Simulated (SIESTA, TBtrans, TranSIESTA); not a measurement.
# Green-function transport: two Pb(100) faces with their outer planes 3.7 Å apart, part 2 of 3

How does two Pb(100) faces with their outer planes 3.7 Å apart carry current as the voltage rises? The current runs along the third cell vector; the first and last atoms are layers of the leads.

SIESTA 5.4.2, TranSIESTA 5.4.2 and TBtrans 5.4.2; PBE, numerical atomic orbitals (DZP), PseudoDojo norm-conserving files converted to PSML; Green functions with half-infinite leads (the session's first sound run).

So far. Step 2 (One principal layer of the lead): SIESTA lists orbital radii in bohr. The longest on the lead's atoms, 7.64 bohr, is 4.04 Å, so two such orbitals overlap up to 8.09 Å; the nearest atoms of layers two apart are 12.82 Å apart. The projectors of the pseudopotentials let the Hamiltonian reach a little farther than the overlap. Step 3 (Self-consistent junction, 0 V): The open region is not held to a fixed charge; it ends 3.5e-4 electron under neutrality, which is small.

### Step 4. T(E) at 0 V

This step: PBE, numerical atomic orbitals (DZP), PseudoDojo norm-conserving files converted to PSML; open system by non-equilibrium Green functions (TBtrans 5.4.2).

With the Hamiltonian fixed, the transmission follows on an energy grid along the real axis; no further self-consistency is needed.

Input file TBT.fdf:

```
TS.Voltage 0 eV
%block TBT.k
  14 0 0 0.0
  0 14 0 0.0
  0 0 1 0.0
%endblock TBT.k
%block TBT.Contour.line
  from -1.02 eV to 1.02 eV
  delta 0.04 eV
  method mid-rule
%endblock TBT.Contour.line
TBT.T.Bulk true
TBT.DOS.Gf true
TBT.T.Eig 0
TBT.Elecs.Eta 0.0001 eV
%include DEV.fdf
```

Run with:

```sh
> OMP_NUM_THREADS=1 mpirun -n 4 tbtrans TBT.fdf > main.tbt0.out
```

What it wrote:

```text
[set-up: chosen lines alone; mixer, timer, moment and ruler lines and repeats of a warning are left out throughout]
                           *  WELCOME TO TBtrans  *
reinit: Reading from file TBT.fdf
reinit: System Label: DEV
tbt: Number of transport k-points = 100
tbt: Electronic temperature (reference)             =  300.0000 K
tbt: No applied bias
tbt:           >> Electrodes <<
tbt: >> Left
tbt:   Chemical shift                               =    0.000000 eV
tbt:   Electronic temperature                       =  300.000000 K
tbt:   Electrode self-energy imaginary Eta          =  0.1000E-03 eV
tbt: >> Right
tbt:   Chemical shift                               =    0.000000 eV
tbt:   Electronic temperature                       =  300.000000 K
tbt:   Electrode self-energy imaginary Eta          =  0.1000E-03 eV
ts:              >> TBtrans contour <<
 Left principal cell is perfect!
 Right principal cell is perfect!
Region (4): [A]-device
  [ 5 -- 8 ]
  [ 1 -- 4 ]
  [ 5 -- 7 ]
  [ 9 -- 12 ]
  [ 6 -- 8 ]
Region (3): [TRI] device region
tbt: [memory] sum of electrode and sparse: 5.107 MB
tbt: Estimated file size of DEV.TBT.nc: 4.267 MB
[...]
Currents (ensure entire Fermi function window):
Left -> Right, V [V] / I [A]:  0.00000     V /  0.00000     A
Left -> Right, V [V] / P [W]:  0.00000     V /  0.00000     W
```

Run time: 38 s. Hardware: 4 MPI ranks of Intel Xeon Platinum 8559C (Emerald Rapids), shared host; peak memory 0.2 GiB.

Numbers from this step:

| Property | Result |
| --- | --- |
| transmission at the Fermi level | 0.8341 |
| open channels of the lead | 1.505 |
| conductance | 0.8308 G₀ |
| conductance per area | 5.09e14 S/m² |

One spin. Transmission against energy, zero at the Fermi level:

```csv
energy (eV),transmission
-1.000,0.598
-0.960,0.599
-0.880,0.635
-0.840,0.625
-0.800,0.630
-0.720,0.635
-0.680,0.618
-0.640,0.613
-0.560,0.644
-0.520,0.654
-0.440,0.662
-0.400,0.674
-0.360,0.687
-0.280,0.711
-0.240,0.712
-0.200,0.726
-0.120,0.786
-0.080,0.810
-0.040,0.825
0.000,0.834
0.040,0.840
0.080,0.841
0.120,0.831
0.200,0.852
0.240,0.856
0.280,0.856
0.360,0.841
0.400,0.824
0.440,0.830
0.520,0.843
0.560,0.855
0.600,0.870
0.640,0.839
0.680,0.838
0.720,0.879
0.800,0.886
0.840,0.880
0.880,0.921
0.960,0.932
1.000,0.954
```

At the mean Fermi level; k in fractions of b1, b2. Transmission by k, the first 40 of 100 rows:

```csv
k1,k2,weight,t
-0.4286,0,0.0102,0.8712
-0.3571,0,0.0102,1.079
-0.2857,0,0.0102,1.022
-0.2143,0,0.0102,0.8698
-0.1429,0,0.0102,0.9113
-0.07143,0,0.0102,0.9091
0,0,0.005102,0.8936
0.5,0,0.005102,3.56e-9
-0.4286,0.07143,0.0102,0.8703
-0.3571,0.07143,0.0102,1.09
-0.2857,0.07143,0.0102,1.036
-0.2143,0.07143,0.0102,0.8823
-0.1429,0.07143,0.0102,0.9301
-0.07143,0.07143,0.0102,0.9219
0,0.07143,0.0102,0.9091
0.07143,0.07143,0.0102,0.9219
0.1429,0.07143,0.0102,0.9301
0.2143,0.07143,0.0102,0.8823
0.2857,0.07143,0.0102,1.036
0.3571,0.07143,0.0102,1.09
0.4286,0.07143,0.0102,0.8703
0.5,0.07143,0.0102,2.65e-9
-0.4286,0.1429,0.0102,0.8336
-0.3571,0.1429,0.0102,1.134
-0.2857,0.1429,0.0102,1.109
-0.2143,0.1429,0.0102,0.9769
-0.1429,0.1429,0.0102,0.9636
-0.07143,0.1429,0.0102,0.9301
0,0.1429,0.0102,0.9113
0.07143,0.1429,0.0102,0.9301
0.1429,0.1429,0.0102,0.9636
0.2143,0.1429,0.0102,0.9769
0.2857,0.1429,0.0102,1.109
0.3571,0.1429,0.0102,1.134
0.4286,0.1429,0.0102,0.8336
0.5,0.1429,0.0102,1.28e-9
-0.4286,0.2143,0.0102,1.40e-8
-0.3571,0.2143,0.0102,1.213
-0.2857,0.2143,0.0102,1.162
-0.2143,0.2143,0.0102,1.007
```

Mulliken DOS an atom, one spin over height of the atomic layer and energy from the Fermi level.

Values in states/eV, 22 rows by 4 columns, each cell a mean:
```
0.274 0.374 0.374 0.274
0.269 0.445 0.445 0.269
0.268 0.351 0.351 0.268
0.280 0.355 0.355 0.280
0.285 0.379 0.379 0.285
0.246 0.343 0.343 0.246
0.226 0.327 0.327 0.226
0.217 0.326 0.326 0.217
0.219 0.327 0.327 0.219
0.222 0.334 0.334 0.222
0.225 0.337 0.337 0.225
0.224 0.348 0.348 0.224
0.231 0.355 0.355 0.231
0.218 0.313 0.313 0.218
0.210 0.302 0.302 0.210
0.216 0.303 0.303 0.216
0.228 0.310 0.310 0.228
0.236 0.318 0.318 0.236
0.240 0.312 0.312 0.240
0.240 0.299 0.299 0.240
0.253 0.305 0.305 0.253
0.228 0.278 0.278 0.228
```
Columns: height of the atomic layer (Å) from 11.3 to 20.0 (not evenly spaced); rows upwards: energy from the Fermi level (eV) from -1 to 1.

One spin. Open channels of the lead against energy, zero at the Fermi level:

```csv
energy (eV),open channels of the lead
-1.000,1.18
-0.960,1.18
-0.880,1.38
-0.840,1.34
-0.800,1.34
-0.720,1.32
-0.680,1.34
-0.640,1.38
-0.560,1.42
-0.520,1.46
-0.440,1.46
-0.400,1.48
-0.360,1.48
-0.280,1.52
-0.240,1.52
-0.200,1.50
-0.120,1.50
-0.080,1.50
-0.040,1.50
0.000,1.50
0.040,1.50
0.080,1.50
0.120,1.46
0.200,1.50
0.240,1.50
0.280,1.50
0.360,1.51
0.400,1.58
0.440,1.62
0.520,1.64
0.560,1.72
0.640,1.76
0.680,1.72
0.720,1.80
0.800,1.80
0.840,1.74
0.880,1.74
0.960,1.74
1.000,1.78
```

One spin; device region. Density of states, device against energy, zero at the Fermi level; read off at these points:

```csv
energy (eV),"density of states, device (states/eV)"
-1.000,0.982
-0.920,1.12
-0.880,1.15
-0.800,1.07
-0.720,1.10
-0.640,1.10
-0.600,1.12
-0.520,1.08
-0.440,1.05
-0.360,1.03
-0.320,1.02
-0.240,1.04
-0.160,1.18
-0.120,1.17
-0.040,1.14
0.000,1.12
0.040,1.12
0.120,1.11
0.160,1.11
0.240,1.09
0.320,1.08
0.360,1.09
0.440,1.10
0.520,1.17
0.600,1.35
0.640,1.36
0.720,1.29
0.800,1.22
0.880,1.61
0.920,1.28
1.000,1.35
```

The conductance is 0.831 G0. By hand: With G0 = 2e²/h = 77.48 µS, G = 0.831 × 77.48 µS = 64.4 µS, a resistance of 15.5 kΩ a cell. Per area that is a resistance of 0.00197 Ω µm², or 0.880 fΩ m² once the contact resistance of the lead's 1.504 channels (thermal mean) is taken off.

### Step 5. Self-consistent junction under bias, bias -0.3 V

This step: PBE, numerical atomic orbitals (DZP), PseudoDojo norm-conserving files converted to PSML; open system by non-equilibrium Green functions (TranSIESTA 5.4.2).

The lower lead's level is set to -0.15 eV and the upper one's to +0.15 eV. The run starts from the density of the voltage before, since a large jump in bias often fails to converge.

Input file DEV.fdf:

```
SystemLabel DEV
NumberOfAtoms 12
NumberOfSpecies 1
%block ChemicalSpeciesLabel
  1 82 Pb
%endblock ChemicalSpeciesLabel
LatticeConstant 1.0 Ang
%block LatticeVectors
  3.556747 0.000000 0.000000
  0.000000 3.556747 0.000000
  0.000000 0.000000 31.365000
%endblock LatticeVectors
AtomicCoordinatesFormat Ang
%block AtomicCoordinatesAndAtomicSpecies
  0.000000 0.000000 1.257500 1
  1.778374 1.778374 3.772500 1
  0.000000 0.000000 6.287500 1
  1.778374 1.778374 8.802500 1
  0.000000 0.000000 11.317500 1
  1.778374 1.778374 13.832500 1
  0.000000 0.000000 17.532500 1
  1.778374 1.778374 20.047500 1
  0.000000 0.000000 22.562500 1
  1.778374 1.778374 25.077500 1
  0.000000 0.000000 27.592500 1
  1.778374 1.778374 30.107500 1
%endblock AtomicCoordinatesAndAtomicSpecies
XC.Functional GGA
XC.Authors PBE
PAO.BasisSize DZP
PAO.EnergyShift 0.01 Ry
PAO.SplitNorm 0.15
Mesh.Cutoff 250 Ry
ElectronicTemperature 300 K
Spin non-polarized
MaxSCFIterations 120
SCF.MustConverge true
SCF.DM.Tolerance 0.002
SCF.H.Tolerance 0.03 eV
TS.SCF.DM.Tolerance 0.0001
TS.SCF.H.Tolerance 3.675e-04 Ry
SCF.Mixer.Method Pulay
SCF.Mixer.Weight 0.05
SCF.Mixer.History 4
WriteMullikenPop 1
%block kgrid.MonkhorstPack
  8 0 0 0.0
  0 8 0 0.0
  0 0 2 0.0
%endblock kgrid.MonkhorstPack
%block TS.Elecs
  Left
  Right
%endblock TS.Elecs
%block TS.Elec.Left
  HS ELEC.TSHS
  DM-init bulk
  chemical-potential Left
  semi-inf-direction -A3
  electrode-position 1
  bulk true
  Eta 0.0001 eV
  Out-of-core true
  tbt.Out-of-core false
%endblock TS.Elec.Left
%block TS.Elec.Right
  HS ELEC.TSHS
  DM-init bulk
  chemical-potential Right
  semi-inf-direction +A3
  electrode-position end -1
  bulk true
  Eta 0.0001 eV
  Out-of-core true
  tbt.Out-of-core false
%endblock TS.Elec.Right
%block TS.ChemPots
  Left
  Right
%endblock TS.ChemPots
%block TS.ChemPot.Left
  mu V/2
  contour.eq
    begin
      C-Left
      T-Left
    end
%endblock TS.ChemPot.Left
%block TS.Contour.C-Left
  part circle
  from -40.0 eV + V/2 to -10 kT + V/2
  points 25
  method g-legendre
%endblock TS.Contour.C-Left
%block TS.Contour.T-Left
  part tail
  from prev to inf
  points 10
  method g-fermi
%endblock TS.Contour.T-Left
%block TS.ChemPot.Right
  mu -V/2
  contour.eq
    begin
      C-Right
      T-Right
    end
%endblock TS.ChemPot.Right
%block TS.Contour.C-Right
  part circle
  from -40.0 eV - V/2 to -10 kT - V/2
  points 25
  method g-legendre
%endblock TS.Contour.C-Right
%block TS.Contour.T-Right
  part tail
  from prev to inf
  points 10
  method g-fermi
%endblock TS.Contour.T-Right
TS.Elecs.Neglect.Principal true
TS.Contours.Eq.Pole 2.5 eV
%block TS.Contours.nEq
  neq
%endblock TS.Contours.nEq
%block TS.Contour.nEq.neq
  part line
  from -|V|/2 - 5 kT to |V|/2 + 5 kT
  delta 0.02 eV
  method mid-rule
%endblock TS.Contour.nEq.neq
Diag.ParallelOverK true
SaveElectrostaticPotential true
DM.UseSaveDM true
SolutionMethod transiesta
TS.Voltage -0.3 eV
TS.SCF.dQ.Converge false
TS.Contours.nEq.Eta 0.005 eV
```

Run with:

```sh
> OMP_NUM_THREADS=1 mpirun -n 4 siesta DEV.fdf > main.scf-0.3.out
```

What it wrote:

```text
[set-up: chosen lines alone; mixer, timer, moment and ruler lines and repeats of a warning are left out throughout]
                           *  WELCOME TO SIESTA  *
reinit: Reading from file DEV.fdf
reinit: System Label: DEV
Semicore shell(s) with 10 electrons included in the valence for Pb
# WARNING: This information might be incomplete!
siesta: System type = bulk
initatomlists: Number of atoms, orbitals, and projectors:     12   216   216
redata: Spin configuration                          = none
redata: Mesh Cutoff                                 =   250.0000 Ry
redata: Max. number of SCF Iter                     =      120
Total number of electrons:   168.000000
siesta: k-grid: Number of k-points = 77
Electrode: Left has very few k-points in the semi-infinite direction, at least 20 is recommended.
ts: Voltage                                         =   -0.3000 Volts
ts: Electronic temperature                          =  300.000000 K
ts: Solution method                                 =    BTD
ts:           >> Electrodes <<
ts: >> Left
ts:   Semi-infinite direction for electrode         = negative wrt. E3
ts:   Chemical shift                                =   -0.150000 eV
ts:   Electronic temperature                        =  300.000000 K
ts:   Bulk H, S in electrode region                 =    T
ts: >> Right
ts:   Semi-infinite direction for electrode         = positive wrt. E3
ts:   Chemical shift                                =    0.150000 eV
ts:   Electronic temperature                        =  300.000000 K
ts:   Bulk H, S in electrode region                 =    T
ts:            >> Residual contour <<
ts:    Number of poles                              =   16
ts:    Number of poles                              =   16
ts:          >> Equilibrium contour <<
ts:         >> non-Equilibrium contour <<
 Left principal cell is perfect!
 Right principal cell is perfect!
Attempting to read DM, EDM from TSDE file... Succeeded...
                     *  WELCOME TO TRANSIESTA  *
InitMesh: MESH = 36 x 36 x 300 = 388800
InitMesh: Mesh cutoff (required, used) =   250.000   252.845 Ry
[...]
transiesta: Charge distribution, target =    168.00000
Total charge                  [Q]  :    168.00000
Device                        [D]  :     55.27364
Left                          [E1] :    55.25144
Left                 / device [C1] :     0.73746
Right                         [E2] :    55.25144
Right                / device [C2] :     0.73746
Other                         [O]  :      0.74856
Excess charge                [dQ]  : -4.69988E-06
ts-q:         D        E1        C1        E2        C2         dQ
ts-q:    55.458    55.251    -0.656    55.251     1.012 -0.935E+00
[...]
iscf     Eharris(eV)        E_KS(eV)     FreeEng(eV)     dDmax    Ef(eV) dHmax(eV)
ts-scf:    1   -27169.831462   -27275.110125   -27275.110125  0.214241 -3.567631 60.731142
ts-q:   111.543    55.251     1.019    55.251  -103.411 -0.476E+02
ts-scf:    2   134778.414748    17661.318662    17661.318662 88.703859 -3.567631**********
ts-q:    61.418    55.251     1.027    55.251     1.081  0.678E+01
ts-scf:    3   -22707.749243   -27127.122026   -27127.122026 87.866157 -3.567631199.235741
ts-q:    57.152    55.251     1.058    55.251     1.106  0.257E+01
ts-scf:    4   -27484.761400   -27322.506324   -27322.506324  2.188396 -3.567631 58.786187
ts-q:    56.584    55.251     1.158    55.251     1.031  0.202E+01
ts-scf:    5   -27342.326679   -27327.767228   -27327.767228  0.701860 -3.567631 47.743400
ts-q:   126.370    55.251  -139.028    55.251    -3.358 -0.728E+02
ts-scf:    6   252527.012700    44763.827922    44763.827922120.033718 -3.567631**********
ts-q:   181.782    55.251  -250.394    55.251    -3.234 -0.129E+03
ts-scf:    7   511282.113372   212560.658125   212560.658125 62.717768 -3.567631**********
ts-q:    56.080    55.251     1.129    55.251     1.020  0.148E+01
ts-scf:    8   -24155.869758   -27331.722199   -27331.722199183.179742 -3.567631 29.965683
ts-q:    55.560    55.251    -0.048    55.251     0.956 -0.281E+00
ts-scf:    9   -27240.325423   -27306.422468   -27306.422468  0.497327 -3.567631 33.346078
ts-q:    55.765    55.251     0.841    55.251     0.983  0.841E+00
ts-scf:   10   -27329.400492   -27330.090231   -27330.090231  0.174728 -3.567631 20.023224
ts-q:   175.900    55.251   -98.784    55.251  -154.755 -0.134E+03
ts-scf:   11   442227.714534    62177.803962    62177.803962137.356138 -3.567631**********
ts-q:    55.709    55.251     0.563    55.251     0.931  0.454E+00
ts-scf:   12   -26676.543881   -27325.419299   -27325.419299137.398732 -3.567631 19.232470
ts-q:    55.805    55.251     0.797    55.251     0.940  0.794E+00
[... 55 further cycles ...]
ts-scf:   68   -27327.108983   -27327.116607   -27327.116607  0.000334 -3.567631  0.009297
ts-q:    55.274    55.251     0.745    55.251     0.730 -0.802E-05
ts-scf:   69   -27327.114425   -27327.115531   -27327.115531  0.000130 -3.567631  0.005871
ts-q:    55.274    55.251     0.745    55.251     0.730  0.939E-05
ts-scf:   70   -27327.113519   -27327.114522   -27327.114522  0.000076 -3.567631  0.007035
ts-q:    55.274    55.251     0.745    55.251     0.730 -0.143E-03
ts-scf:   71   -27327.125186   -27327.119887   -27327.119887  0.000263 -3.567631  0.010489
ts-q:    55.274    55.251     0.745    55.251     0.730 -0.130E-03
ts-scf:   72   -27327.116043   -27327.117951   -27327.117951  0.000110 -3.567631  0.008715
ts-q:    55.274    55.251     0.745    55.251     0.730 -0.226E-03
ts-scf:   73   -27327.126321   -27327.122147   -27327.122147  0.000269 -3.567631  0.009790
ts-q:    55.274    55.251     0.745    55.251     0.730 -0.344E-03
ts-scf:   74   -27327.113073   -27327.117626   -27327.117626  0.000235 -3.567631  0.010649
ts-q:    55.274    55.251     0.745    55.251     0.729 -0.751E-03
ts-scf:   75   -27327.088854   -27327.103311   -27327.103311  0.000440 -3.567631  0.010785
ts-q:    55.274    55.251     0.745    55.251     0.730 -0.621E-04
ts-scf:   76   -27327.119988   -27327.111546   -27327.111546  0.000264 -3.567631  0.007994
ts-q:    55.274    55.251     0.745    55.251     0.729 -0.218E-03
ts-scf:   77   -27327.102559   -27327.107078   -27327.107078  0.000112 -3.567631  0.003398
ts-q:    55.274    55.251     0.745    55.251     0.729 -0.305E-03
ts-scf:   78   -27327.098278   -27327.102695   -27327.102695  0.000141 -3.567631  0.001816
ts-q:    55.274    55.251     0.745    55.251     0.729 -0.250E-03
ts-scf:   79   -27327.106740   -27327.104706   -27327.104706  0.000072 -3.567631  0.002472
SCF Convergence by DM+H criterion
max |DM_out - DM_in|         :     0.0000716957
max |H_out - H_in|      (eV) :     0.0024719398
     Q(TS) - Q(dev)          :    -0.0002496168
SCF cycle converged after 79 iterations
[...]
siesta: E_KS(eV) =           -22972.4812
[...]
Max    0.320059    constrained
[...]
Max    0.312363    constrained
[...]
transiesta: Charge distribution, target =    168.00000
Total charge                  [Q]  :    167.99975
Device                        [D]  :     55.27418
Left                          [E1] :    55.25144
Left                 / device [C1] :     0.74484
Right                         [E2] :    55.25144
Right                / device [C2] :     0.72929
Other                         [O]  :      0.74856
Excess charge                [dQ]  : -2.49617E-04
[...]
siesta: Final energy (eV):
siesta:  Band Struct. =   -2899.369318
siesta:       Kinetic =   11202.101954
siesta:       Hartree =    4991.521468
siesta:         Edftu =       0.000000
siesta:       Eso     =       0.000000
siesta:    Ext. field =       0.000000
siesta:         Exch. =   -6097.792371
siesta:         Corr. =    -416.490764
siesta:     Bulk bias =       0.000000
siesta:   Exch.-corr. =   -6514.283135
siesta:  Ion-electron =  -20389.437607
siesta:       Ion-ion =  -12262.383855
siesta:       Ekinion =       0.000000
siesta: D3 dispersion =       0.000000
siesta:         Total =  -22972.481175
ts:         E-dN  =       0.614478
ts:     Band Stru =    -971.549984
ts:       Kinetic =    3738.963126
ts:      Ion-elec =  -17280.922309
ts:         Total =  -27327.104706
siesta:         Fermi =      -3.567631
siesta: Atomic forces (eV/Ang):
siesta:      1    0.000000    0.000000    0.052444
siesta:      2   -0.000000   -0.000000   -0.000097
siesta:      3    0.000683   -0.002345    0.050992
siesta:      4    0.001446   -0.000509   -0.320059
siesta:      5   -0.001120    0.002740    0.312363
siesta:      6   -0.002334    0.019258    0.250295
siesta:      7    0.002251   -0.015166   -0.210203
siesta:      8    0.001071   -0.007553   -0.107313
siesta:      9   -0.001233    0.000778   -0.047696
siesta:     10   -0.000765    0.002795    0.002318
siesta:     11    0.000000    0.000001    0.000033
siesta:     12   -0.000000   -0.000000    0.054703
siesta: ----------------------------------------
siesta:    Tot   -0.000001   -0.000003    0.037780
[...]
WARNING: BASIS_ENTHALPY and BASIS_HARRIS_ENTHALPY files are deprecated. They will be removed in future releases.
[...]
Mulliken Atomic Populations:
Atom #   charge [q] valence [e]  Species
     1    -0.000000   14.000000  Pb
     2     0.000000   14.000000  Pb
     3    -0.000514   14.000514  Pb
     4     0.002374   13.997626  Pb
     5    -0.062192   14.062192  Pb
     6     0.064652   13.935348  Pb
     7     0.055974   13.944026  Pb
     8    -0.069681   14.069681  Pb
     9     0.009427   13.990573  Pb
    10     0.000209   13.999791  Pb
    11    -0.000000   14.000000  Pb
    12     0.000000   14.000000  Pb
--------------------
 Total     0.000250
[...]
Job completed
Job completed
```

The job ended after 5.7 min (4 MPI ranks; peak memory 0.88 GiB).

This step gave:

```
excess charge of the open region : -2.50e-4 e
```

Electrostatic, planar mean. The potential energy less that at 0 V, bias -0.3 V by z:

z (Å), potential energy less that at 0 V, bias -0.3 V (eV) and a bar from the least value:
```
        0     -0.150 
        1     -0.150 
        2     -0.150 
        3     -0.150 
        4     -0.150 
        5     -0.150 
        6     -0.150 
        7     -0.150 
        8     -0.150 
        9     -0.154 
       10     -0.150 
       11     -0.100 #####
       12     -0.066 ########
       13     -0.078 #######
       14     -0.082 #######
       15     -0.049 ##########
       16      0.020 #################
       17      0.084 #######################
       18      0.093 ########################
       19      0.071 ######################
       20      0.093 ########################
       21      0.135 ############################
       22      0.155 ##############################
       23      0.155 ##############################
       24      0.154 ##############################
       25      0.153 ##############################
       26      0.153 ##############################
       27      0.152 ##############################
       28      0.152 ##############################
       29      0.152 ##############################
       30      0.151 ##############################
       31      0.151 ##############################
```

The open region is not held to a fixed charge; it ends 2.5e-4 electron under neutrality, which is small. Over a third of the bias falls in the electrode layers or within 2 Å of them; a longer scattering region was not tried.

[end of part 2 of 3]

[Logs are printed without paths, hosts, clocks, repeated set-up lines and the standing remarks that a program may print on its own settings, such as how far it seeks lower states.]

[Hosts, paths, dates, database ids (printed as entryN), source tags and the programs' standing remarks are cut or masked in the printed files.]

[The hand estimate by Mott's formula is printed only where it lies within 25 % of the full integral.]
